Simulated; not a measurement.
**Screened interactions in NdTlSe2 (R-3m)**

Wanted: the parameters of a Hubbard-Kanamori model for NdTlSe2 (R-3m).

Main program and level: unnamed code; non-magnetic LDA, then constrained RPA, plane waves, PAW.

## Step 1: The starting structure

It takes space group R-3m (No. 166, trigonal). Conventional cell: a = 4.315 Å, b = 4.315 Å, c = 23.133 Å, α = 90.00°, β = 90.00°, γ = 120.00°. Nd has 6 Se at 2.98 Å nearest. Nearest to Tl lie 6 Se at 3.34 Å. Nearest to Se lie 3 Nd at 2.98 Å and 3 Tl at 3.34 Å. Farther neighbours and most contacts between anions are not listed.

The cell and positions are those that the Materials Project relaxed with its own functionals (PBE, PBE+U or r2SCAN), kept fixed. At the settings of the band run the largest force is still 0.46 eV/Å. Spin-orbit coupling is left out unless a step names it. The default PAW set here is soft_2. Its files were made with PBE.

## Step 2: LDA bands and orbital weights

This step: DFT, LDA, plane waves, PAW.

File input.yaml:

```yaml
crystal:
  lattice:
    - [-3.43484194, -3.43484194, -6.48601803]
    - [-3.43484194, -6.48601803, -3.43484194]
    - [-6.48601803, -3.43484194, -3.43484194]
  atoms:
    - { symbol: Nd, position: [0.0, 0.0, 0.0] }
    - { symbol: Tl, position: [0.5, 0.5, 0.5] }
    - { symbol: Se, position: [0.26288803, 0.26288803, 0.26288803] }
    - { symbol: Se, position: [0.73711197, 0.73711197, 0.73711197] }
kpoints:
  mp_grid: { grid: [8, 8, 8] }
  band_path:
    path:
      - [[0.0, 0.0, 0.0], [0.5, 0.5, 0.5], [0.81593611, 0.18406389, 0.5]]
      - [[0.5, -0.18406389, 0.18406389], [0.5, 0.0, 0.0], [0.0, 0.0, 0.0], [0.34203194, -0.34203194, 0.0]]
      - [[0.65796806, 0.0, 0.34203194], [0.5, 0.0, 0.5], [0.0, 0.0, 0.0]]
    npoints: 10
hamiltonian:
  xc: lda
scf:
  occupations: { method: gaussian, width: 0.08 }
  n_extra_bands: 21
  max_iter: 150
output:
  eigenvalues: true
  forces: true
  stress: true
  fatbands: true
  write_density: true
  write_potential: true
  elf: true
  volumetric_format: npy
```

Run with:

```console
$ dft run input.yaml --threads 4 --pin off --max-ram 9216MiB --backend cpu --events-out ev --progress --plain --runs-dir out
```

Numbers of over 12 decimals in the logs are rounded to 6 here.

What it wrote:

```text
basis.fft_grid_basis auto: the FFT boxes are laid along the combinations [[1, -1, 0], [0, 1, 0], [0, -1, 1]] of the cell's own vectors, 4.315, 8.103 and 4.315 Å long. The dense box has 30×60×30 points. Along the cell's own vectors, as sized, it would have 60×60×60, 4.00 times as many. Of the 12 symmetry operations that the crystal satisfies within crystal.symmetry.tolerance (time reversal apart; of a slab, those that [...]
Nd: projections on atomic orbitals take those of the free atom [Kr 4d10] 4f4 5s2 5p6 5d0 6s2, of charge +0.00 (hamiltonian.pseudopotentials.projection_atoms); the dataset's partial waves leave at most 1.1e-3 of an orbital's norm unspanned inside its sphere
scf.n_extra_bands = 21 over 30 filled bands (N_el = 59.0): the run solves 51 bands
Engine: dft, aarch64-unknown-linux-gnu
Pseudopotentials: kind: paw
Pseudopotential: Nd, paw, valence charge 14, recommended cutoff 420 eV (normal), Nd.paw
Pseudopotential: Tl, paw, valence charge 13, recommended cutoff 420 eV (normal), Tl.paw
Pseudopotential: Se, paw, valence charge 16, recommended cutoff 420 eV (normal), Se.paw
Functional definition: SPW92
  exchange = slater_x
  correlation = pw_c
Crystal: 4 atoms, lattice volume = 124.337 Å³
Basis set: ecut = 420 eV, 2431 PW (Γ), FFT grids on a1−a2, a2, −a2+a3
Bands: 51, of which v1, the nominal top of the filled ones, is band 30 counted from 1 (29 counted from 0)
Symmetry: 12 space group operations
Space group: R-3m (ITA 166), of the structure as read, at distance tolerance 5.0e-5 Å
k-points: 65 of 512
Non-local potential: Nd, projectors of the file, l = 0: 3, l = 1: 2, l = 2: 2, l = 3: 3
Non-local potential: Tl, projectors of the file, l = 0: 2, l = 1: 2, l = 2: 2, l = 3: 1
Non-local potential: Se, projectors of the file, l = 0: 2, l = 1: 2, l = 2: 3, l = 3: 1
PAW form: soft (Blöchl's): semilocal exchange-correlation on the pseudo side does not see the compensation charge
PAW frozen core: Nd, regenerated for the run's functional, and the local potential with it (the file was generated under x = pbe(κ = 0.804, μ = 0.219515), c = pbe(β = 0.066725))
PAW frozen core: Tl, regenerated for the run's functional, and the local potential with it (the file was generated under x = pbe(κ = 0.804, μ = 0.219515), c = pbe(β = 0.066725))
PAW frozen core: Se, regenerated for the run's functional, and the local potential with it (the file was generated under x = pbe(κ = 0.804, μ = 0.219515), c = pbe(β = 0.066725))
PAW one-centre angular grid: Nd, 590 points (default); XC on 64 Gauss nodes
PAW one-centre angular grid: Tl, 590 points (default); XC on 64 Gauss nodes
PAW one-centre angular grid: Se, 590 points (default); XC on 64 Gauss nodes
Initial density: superposition of atomic densities (neutral atoms: chi_scale 0, normalization atom), corrected by the library's trained network
Initial wavefunctions: pseudopotential atomic-orbital guess
Functional: x = slater, c = lda
SCF iter   1: F=—  HF=-29060.260755 eV  |F-HF|=—  |Δ(HF+E_count)|=         —  Δρ=6.12e-3  dr2=2.74e-2  ethr=1.77e-3  ⟨swp⟩=5.6  Hψ=13115  notcnv=0  defer=328
preconditioner: auto → LDOS  [metal: Δε(μ)=0.000 eV  Ē_g=13.130 eV  σ=0.080 eV  W_gap=0.00  n_scr=28 (ndim 8)  ℏωp=20.3 eV  f_vac=0.038  D(μ)=49.86/eV (n_scr^D=1286)  β→1.0]
SCF iter   2: F=—  HF=-29060.257255 eV  |F-HF|=—  |Δ(HF+E_count)|=   3.50e-3  Δρ=4.87e-3  dr2=1.17e-2  ethr=4.64e-5  ⟨swp⟩=2.0  Hψ=5441  notcnv=0  defer=601
SCF iter   3: F=—  HF=-29060.257027 eV  |F-HF|=—  |Δ(HF+E_count)|=   2.28e-4  Δρ=7.05e-3  dr2=1.58e-2  ethr=1.98e-5  ⟨swp⟩=2.0  Hψ=4535  notcnv=0  defer=601
SCF iter   4: F=—  HF=-29060.259995 eV  |F-HF|=—  |Δ(HF+E_count)|=   2.97e-3  Δρ=1.45e-2  dr2=8.81e-2  ethr=1.98e-5  ⟨swp⟩=1.0  Hψ=2700  notcnv=0  defer=601  recentre
SCF iter   5: F=—  HF=-29060.253893 eV  |F-HF|=—  |Δ(HF+E_count)|=   6.10e-3  Δρ=5.47e-3  dr2=1.13e-2  ethr=1.98e-5  ⟨swp⟩=1.0  Hψ=2700  notcnv=0  defer=601
SCF iter   6: F=—  HF=-29060.251765 eV  |F-HF|=—  |Δ(HF+E_count)|=   2.13e-3  Δρ=1.85e-3  dr2=1.31e-3  ethr=1.91e-5  ⟨swp⟩=1.0  Hψ=2700  notcnv=0  defer=601
SCF iter   7: F=—  HF=-29060.251513 eV  |F-HF|=—  |Δ(HF+E_count)|=   2.52e-4  Δρ=3.40e-4  dr2=7.13e-5  ethr=2.23e-6  ⟨swp⟩=1.0  Hψ=2700  notcnv=0  defer=601
SCF iter   8: F=—  HF=-29060.251510 eV  |F-HF|=—  |Δ(HF+E_count)|=   2.81e-6  Δρ=9.96e-5  dr2=1.36e-5  ethr=1.21e-7  ⟨swp⟩=1.0  Hψ=2703  notcnv=0  defer=601
SCF iter   9: F=—  HF=-29060.251511 eV  |F-HF|=—  |Δ(HF+E_count)|=   4.94e-7  Δρ=6.89e-5  dr2=5.48e-6  ethr=2.30e-8  ⟨swp⟩=1.0  Hψ=2703  notcnv=0  defer=601
SCF iter  10: F=—  HF=-29060.251510 eV  |F-HF|=—  |Δ(HF+E_count)|=   3.22e-7  Δρ=3.24e-5  dr2=1.38e-6  ethr=9.29e-9  ⟨swp⟩=1.0  Hψ=2703  notcnv=0  defer=601
SCF iter  11: F=—  HF=-29060.251510 eV  |F-HF|=—  |Δ(HF+E_count)|=   1.45e-7  Δρ=2.05e-5  dr2=6.81e-7  ethr=2.33e-9  ⟨swp⟩=2.6  Hψ=4655  notcnv=0  defer=601
SCF iter  12: F=—  HF=-29060.251510 eV  |F-HF|=—  |Δ(HF+E_count)|=   1.14e-8  Δρ=4.31e-5  dr2=8.20e-7  ethr=1.15e-9  ⟨swp⟩=1.0  Hψ=2702  notcnv=0  defer=601  recentre
SCF iter  13: F=—  HF=-29060.251510 eV  |F-HF|=—  |Δ(HF+E_count)|=   5.20e-8  Δρ=2.57e-5  dr2=2.95e-7  ethr=1.15e-9  ⟨swp⟩=1.0  Hψ=2700  notcnv=0  defer=601
SCF iter  14: F=-29060.251510 eV  HF=-29060.251510 eV  |F-HF|=4.13e-9  |Δ(HF+E_count)|=   2.36e-8  Δρ=2.79e-6  dr2=4.27e-9  ethr=1.69e-10  ⟨swp⟩=14.6  Hψ=23561  notcnv=0
SCF 1 converged in 14 iterations: F = -29060.251510 eV  dr2 = 4.27e-9
  greatest PAW one-centre occupation: 1.000 electrons in one spin orbital (limit 2), on the Se atom at site 3 (counted from 0), in its partial waves of l = 2
NSCF: frozen V_eff on 73 k-points
SCF converged after 14 iterations
Free energy (F): -29060.251510 eV
Harris-Foulkes:  -29060.251510 eV  (|F-HF|=4.13e-9)
Internal energy: -29060.089211 eV  (E = F + TS)
E sigma→0 (E₀):  -29060.170361 eV
Entropy (-TS):   -0.162299 eV (-40.575 meV/atom)
Fermi energy:    8.239358 eV
--- Per-component energies (eV) ---
  E_band       = -848.866251
  E_kinetic    = 929.755431
  E_local      = -7115.141729  (includes V_loc(G=0)·N_el)
  E_nonlocal   = -806.600366
  E_hartree    = 3298.397085
  E_xc         = -659.013714
  E_vxc        = -582.088378  (∫ρ·V_xc dr)
  E_paw        = -19135.360899  (= ΣΔE_a)
  E_vpaw       = 128.416939  (= ΣTr[D̂ρ^β])
  E_aug_tail   = -0.001148  (compensation charges beyond the density's cutoff)
  E_ewald      = -5577.128445
  E_core_change = 5.004573  (= ΣΔE_core)
  E_smearing   = -0.162299  (= −TS)
  E_closure    = -0.000000  (closes the sum)
  Σ components = -29060.251510   (vs F -29060.251510, Δ=0.00e0)
--- Forces (eV/Å), atoms counted from 1 ---
  atom   1  Nd     0.00000000     0.00000000    -0.00000000
  atom   2  Tl    -0.00000000    -0.00000000    -0.00000000
  atom   3  Se    -0.26532583    -0.26532583    -0.26532583
  atom   4  Se     0.26532583     0.26532583     0.26532583
  max |Σ_I F_I| component: 5.55e-17 eV/Å
--- Stress (GPa, compression-positive) ---
       -5.039614      -0.037555      -0.037555
       -0.037555      -5.039614      -0.037555
       -0.037555      -0.037555      -5.039614
  P = ⅓ Tr σ = -5.0396 GPa (-50.396 kbar)
--- Band table (eV; the first three rows and the last of 65) ---
  k-point 0: bands = [... 26 lower, 6.6573, 6.6573, 8.2309, 8.2844, 8.2844, 8.3626, 8.6086, 8.6917, ... 17 higher]
  k-point 1: bands = [... 26 lower, 6.5835, 6.8054, 8.2374, 8.2831, 8.2831, 8.3531, 8.5511, 8.6031, ... 17 higher]
  k-point 2: bands = [... 26 lower, 6.4651, 6.7378, 8.2501, 8.2699, 8.2711, 8.3199, 8.3579, 8.5126, ... 17 higher]
  k-point 64: bands = [... 26 lower, 6.7251, 7.4504, 8.2328, 8.2855, 8.2855, 8.3626, 8.7241, 8.7241, ... 17 higher]
```

Wall time 16 s (4 threads of Arm Neoverse V1, shared host); peak memory 0.7 GiB.

Numbers from this step:

| Item | Value |
| --- | --- |
| pressure | -5.040 GPa |

Electronic bands along the path, in eV, zero at the Fermi level:

| point | band 26 | band 27 | band 28 | band 29 | band 30 | band 31 | band 32 | band 33 |
| --- | --- | --- | --- | --- | --- | --- | --- | --- |
| Γ | -2.22 | -1.58 | -1.58 | -0.01 | 0.04 | 0.04 | 0.12 | 0.37 |
| halfway | -1.55 | -1.55 | -1.27 | -0.01 | 0.05 | 0.05 | 0.12 | 0.46 |
| T | -1.51 | -1.51 | -0.79 | -0.01 | 0.05 | 0.05 | 0.12 | 0.48 |
| halfway | -2.32 | -2.10 | -1.46 | -0.01 | 0.03 | 0.04 | 0.08 | 0.13 |
| H2 | -2.42 | -2.05 | -1.90 | -0.01 | -0.01 | 0.00 | 0.03 | 0.08 |
| jump to H0 | -2.42 | -2.05 | -1.90 | -0.01 | -0.01 | 0.00 | 0.03 | 0.08 |
| halfway | -2.42 | -2.30 | -1.66 | -0.02 | 0.00 | 0.04 | 0.04 | 0.08 |
| L | -2.38 | -1.80 | -1.21 | -0.01 | -0.01 | 0.04 | 0.05 | 0.08 |
| halfway | -1.88 | -1.77 | -1.50 | 0.01 | 0.03 | 0.03 | 0.08 | 0.12 |
| Γ | -2.22 | -1.58 | -1.58 | -0.01 | 0.04 | 0.04 | 0.12 | 0.37 |
| halfway | -2.10 | -1.78 | -1.61 | 0.00 | 0.01 | 0.04 | 0.09 | 0.13 |
| S0 | -2.48 | -2.02 | -1.97 | -0.01 | -0.01 | 0.01 | 0.03 | 0.08 |
| jump to S2 | -2.48 | -2.02 | -1.97 | -0.01 | -0.01 | 0.01 | 0.03 | 0.08 |
| halfway | -2.39 | -2.00 | -1.99 | -0.03 | -0.01 | 0.02 | 0.04 | 0.08 |
| F | -2.45 | -2.37 | -2.07 | -0.04 | -0.01 | 0.01 | 0.05 | 0.08 |
| halfway | -1.81 | -1.73 | -1.20 | 0.00 | 0.03 | 0.04 | 0.08 | 0.13 |
| Γ | -2.22 | -1.58 | -1.58 | -0.01 | 0.04 | 0.04 | 0.12 | 0.37 |

Of the projections kept (Nd 5d, Nd 4f, Se 4p), the largest for each band there; the rest of the weight can lie on other orbitals:

| point | band 26 | band 27 | band 28 | band 29 | band 30 | band 31 | band 32 | band 33 |
| --- | --- | --- | --- | --- | --- | --- | --- | --- |
| Γ | Se 4p 0.70 | Se 4p 0.75 | Se 4p 0.75 | Nd 4f 0.99 | Nd 4f 1.00 | Nd 4f 1.00 | Nd 4f 1.00 | Nd 4f 0.84 |
| T | Se 4p 0.74 | Se 4p 0.74 | Nd 4f 0.44 | Nd 4f 0.99 | Nd 4f 1.00 | Nd 4f 1.00 | Nd 4f 1.00 | Nd 4f 0.75 |
| H2 | Se 4p 0.79 | Se 4p 0.73 | Se 4p 0.69 | Nd 4f 0.95 | Nd 4f 0.96 | Nd 4f 0.98 | Nd 4f 0.98 | Nd 4f 0.97 |
| H0 | Se 4p 0.79 | Se 4p 0.73 | Se 4p 0.69 | Nd 4f 0.95 | Nd 4f 0.96 | Nd 4f 0.98 | Nd 4f 0.98 | Nd 4f 0.97 |
| L | Se 4p 0.92 | Se 4p 0.85 | Se 4p 0.64 | Nd 4f 1.00 | Nd 4f 0.99 | Nd 4f 0.99 | Nd 4f 1.00 | Nd 4f 0.99 |
| Γ | Se 4p 0.70 | Se 4p 0.75 | Se 4p 0.75 | Nd 4f 0.99 | Nd 4f 1.00 | Nd 4f 1.00 | Nd 4f 1.00 | Nd 4f 0.84 |

ELF in the ac plane of the conventional cell at fractional y = 0.000, with atoms of Nd and Tl and Se within 0.2 Å of it. It is the smooth field of the valence electrons, not physical close to the nuclei.

Ten even steps from '0' (0.02) to '9' (0.78), each cell a mean:
```
89842244323698
11125788864111
00012344432100
00012233321000
44211233321234
89985210147898
47997310258985
87642111112578
11111233211111
00135788864200
32212456532222
22443100123432
23442111123442
22123577642112
00135677764200
21101122211112
88752111124688
47998410269985
99874211135899
32112333321122
00011222221000
00023455543100
32124788863222
69952133213798
```
Columns run along a (4.3 Å), rows up along c (23.1 Å), edges of the conventional cell, whose origin can differ from the input's. Atoms in or near the plane, at fractional coordinates: Nd at (0.00, 0.00), Tl at (0.00, 0.50), Se at (0.00, 0.74), Se at (0.00, 0.26).

Electrostatic potential energy in the ac plane of the conventional cell at fractional y = 0.000, with atoms of Nd and Tl and Se within 0.2 Å of it. With pseudopotentials it is smooth inside the atoms' cores, unlike the true potential.

Values in eV, 24 rows by 14 columns, each cell a mean:
```
-26 -23 -15  -3   6   9  11  11  10   8   3  -8 -20 -25
  5   6   8  10  10  10   9   9  10  10  10   9   7   6
 12  12  12  12  11  11  10  10  11  11  12  12  12  12
 12  12  12  11  10   9   7   7   8   9  10  11  12  12
 11  11  11  11  10   9   8   8   8  10  11  11  11  11
 -4  -5  -1   7  11  11  12  11  12  11   9   3  -4  -5
 -2  -6  -9   2   9  10  10  10  10  10   7  -4  -9  -3
  4   6   8   9   8   6   4   4   5   7   9   9   7   5
 12  12  11  10   8   7   5   5   6   8   9  11  11  12
 12  12  12  12  11  10   8   8   9  10  11  12  12  12
  5   6   9  10  11  11  11  11  11  11  11  10   8   5
-29 -27 -19  -2   8  10  11  12  11   9   5 -10 -25 -29
-25 -23 -14   1   8  11  12  12  11  10   6  -5 -19 -25
  8   9  10  11  11  11  11  11  11  11  11  11  10   9
 12  12  12  11  10   9   8   8   9  10  11  12  12  12
 12  12  11  10   8   6   4   4   5   7   9  10  11  12
  0   2   6   8   8   7   5   5   6   7   9   8   4   1
  0  -5 -11   1   9  11  11  11  11  10   7  -6 -10  -2
 -3  -2   2   8  11  11  11  11  11  11  10   6   0  -3
 12  12  11  11  10   9   7   7   8   9  10  11  12  12
 12  12  12  11  10   9   8   8   9  10  11  11  12  12
 11  12  12  12  11  11  10  10  11  11  12  12  12  12
  2   3   6   8  10  10  10   9  10  10   9   7   5   2
-29 -27 -20  -5   5   9  11  11  10   7   1 -12 -24 -28
```
Columns run along a (4.3 Å; values clipped at the 3rd and 97th percentile), rows up along c (23.1 Å), edges of the conventional cell, whose origin can differ from the input's. Atoms in or near the plane, at fractional coordinates: Nd at (0.00, 0.00), Tl at (0.00, 0.50), Se at (0.00, 0.74), Se at (0.00, 0.26).

(Continued in part 2 of 2.)

[Paths, hosts, dates, memory and timing lines, banners, echoed tables and standing remarks are left out of the program output.]

[Logs are printed without paths, hosts, clocks, repeated set-up lines and the standing remarks that a program may print on its own settings, such as how far it seeks lower states.]

[Runs of the session that timed out or met a known fault of the program may be left out.]

[Hosts, paths, dates, database ids (printed as entryN), source tags and the programs' standing remarks are cut or masked in the printed files.]
